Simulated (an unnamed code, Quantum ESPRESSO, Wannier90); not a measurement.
# straight Ir chain, spacing 2.14 Å: Wannier functions and conductance, part 2 of 6

Aim: a Wannier model and the conductance steps that follow from it, for this wire: straight Ir chain, spacing 2.14 Å.

Quantum ESPRESSO 7.5 and Wannier90 3.1.0; plane-wave DFT, PBEsol, GBRV ultrasoft pseudopotentials; cross-check by the unnamed code with PAW datasets.

So far. Step 2 (Self-consistent run): The run needed 13 iterations to bring the estimated error under 1e-07 Ry.

## Step 6: Wannier functions and transport, with dis_win_max − E_F = 9.0

Level of this step: maximally localised Wannier functions and ballistic conductance; plane-wave DFT, PBEsol, GBRV ultrasoft pseudopotentials (Wannier90).

File wan_try.win:

```
num_wann = 9
num_bands = 36
num_iter = 200
num_print_cycles = 20
conv_tol = 1e-8
conv_window = 5
guiding_centres = true
dis_num_iter = 1500
dis_conv_tol = 1e-8
dis_win_min = -13.6089
dis_win_max = 6.3911
dis_froz_max = -1.1089
search_shells = 120
fermi_energy = -2.6089

transport = true
transport_mode = bulk
one_dim_axis = z
dist_cutoff = 17.01
dist_cutoff_mode = one_dim
tran_win_min = -4.0
tran_win_max = 2.0
tran_energy_step = 0.02

bands_plot = true
bands_num_points = 96
begin kpoint_path
G 0.0 0.0 0.0 Z 0.0 0.0 0.5
end kpoint_path

begin projections
Ir:s;p;d
end projections

begin unit_cell_cart
ang
  8.0000000000 0.0000000000 0.0000000000
  0.0000000000 8.0000000000 0.0000000000
  0.0000000000 0.0000000000 2.1390000000
end unit_cell_cart

begin atoms_frac
  Ir 0.0000000000 0.0000000000 0.0000000000
end atoms_frac

mp_grid = 1 1 16
begin kpoints
  0.0 0.0 0.0000000000
  0.0 0.0 0.0625000000
  0.0 0.0 0.1250000000
  0.0 0.0 0.1875000000
  0.0 0.0 0.2500000000
  0.0 0.0 0.3125000000
  0.0 0.0 0.3750000000
  0.0 0.0 0.4375000000
  0.0 0.0 0.5000000000
  0.0 0.0 0.5625000000
  0.0 0.0 0.6250000000
  0.0 0.0 0.6875000000
  0.0 0.0 0.7500000000
  0.0 0.0 0.8125000000
  0.0 0.0 0.8750000000
  0.0 0.0 0.9375000000
end kpoints
```

Launch:

```console
$ OMP_NUM_THREADS=1 wannier90.x wan_try > wan_try.run.log
```

The log of the run:

```text
+---------------------------------------------------+
             |                                                   |
             |                   WANNIER90                       |
             |                                                   |
             +---------------------------------------------------+
             |                                                   |
             |        Welcome to the Maximally-Localized         |
             |        Generalized Wannier Functions code         |
[...]
|  Wannier90 Developer Group:                       |
             |    Giovanni Pizzi    (EPFL)                       |
             |    Valerio Vitale    (Cambridge)                  |
             |    David Vanderbilt  (Rutgers University)         |
             |    Nicola Marzari    (EPFL)                       |
             |    Ivo Souza         (Universidad del Pais Vasco) |
             |    Arash A. Mostofi  (Imperial College London)    |
             |    Jonathan R. Yates (University of Oxford)       |
[...]
|  For the full list of Wannier90 3.x authors,      |
             |  please check the code documentation and the      |
             |  README on the GitHub page of the code            |
[...]
|  Please cite                                      |
[...]
|  [ref] "Wannier90 as a community code:            |
             |        new features and applications",            |
             |        G. Pizzi et al., J. Phys. Cond. Matt. 32,  |
             |        165902 (2020).                             |
[...]
|  in any publications arising from the use of      |
             |  this code. For the method please cite            |
[...]
|  [ref] "Maximally Localized Generalised Wannier   |
             |         Functions for Composite Energy Bands"     |
             |         N. Marzari and D. Vanderbilt              |
             |         Phys. Rev. B 56 12847 (1997)              |
[...]
|  [ref] "Maximally Localized Wannier Functions     |
             |         for Entangled Energy Bands"               |
             |         I. Souza, N. Marzari and D. Vanderbilt    |
             |         Phys. Rev. B 65 035109 (2001)             |
[...]
| Copyright (c) 1996-2020                           |
             |        The Wannier90 Developer Group and          |
             |        individual contributors                    |
[...]
|      Release: 3.1.0        5th March    2020      |
[...]
| This program is free software; you can            |
[...]
|                        Shell   # Nearest-Neighbours                        |
 |                        -----   --------------------                        |
 |                          1               2                                 |
 |                          5               4                                 |
[...]
| Completeness relation is fully satisfied [Eq. (B1), PRB 56, 12847 (1997)]  |
[...]
|                  b_k Vectors (Ang^-1) and Weights (Ang^2)                  |
 |                  ----------------------------------------                  |
 |            No.         b_k(x)      b_k(y)      b_k(z)        w_b           |
 |            ---        --------------------------------     --------        |
 |             1         0.000000    0.000000    0.183590    14.834462        |
 |             2         0.000000    0.000000   -0.183590    14.834462        |
 |             3         0.785398    0.000000    0.000000     0.810569        |
 |             4         0.000000    0.785398    0.000000     0.810569        |
 |             5         0.000000   -0.785398    0.000000     0.810569        |
 |             6        -0.785398    0.000000    0.000000     0.810569        |
[...]
|                           b_k Directions (Ang^-1)                          |
 |                           -----------------------                          |
 |            No.           x           y           z                         |
 |            ---        --------------------------------                     |
 |             1         0.000000    0.000000    0.183590                     |
 |             2         0.785398    0.000000    0.000000                     |
 |             3         0.000000    0.785398    0.000000                     |
[...]
 *============================================================================*

 Starting a new Wannier90 calculation ...

 Reading overlaps from wan_try.mmn

 Reading projections from wan_try.amn

 *------------------------------- DISENTANGLE --------------------------------*
 +----------------------------------------------------------------------------+
 |                              Energy  Windows                               |
 |                              ---------------                               |
 |                   Outer:  -13.60890  to    6.39110  (eV)                   |
 |                   Inner:  -13.60890  to   -1.10890  (eV)                   |
 +----------------------------------------------------------------------------+
 Error at k-point    7 ndimwin  8 num_wann  9
 Exiting.......
 dis_windows: Energy window contains fewer states than number of target WFs
[the rest left out]
[key lines of the parts left out:]
|  Fermi energy (eV)                         :            -2.609             |
```

The program refused the input before any cycle.

The fault put into the input: an outer window with fewer states than Wannier functions at some k (dis_win_max − E_F = 9.0).

The outer window must hold at least num_wann states at every k: widen it, with enough bands computed to fill it.

(Part 2 of 6 ends here.)

[Logs are printed without paths, hosts, clocks, repeated set-up lines and the standing remarks that a program may print on its own settings, such as how far it seeks lower states.]

[Hosts, paths, dates, database ids (printed as entryN), source tags and the programs' standing remarks are cut or masked in the printed files.]

[Maps of the electrostatic potential energy from the unnamed code leave out the sawtooth potential of an applied field or a dipole correction, so their vacuum need not be flat; planar profiles and work functions include it.]
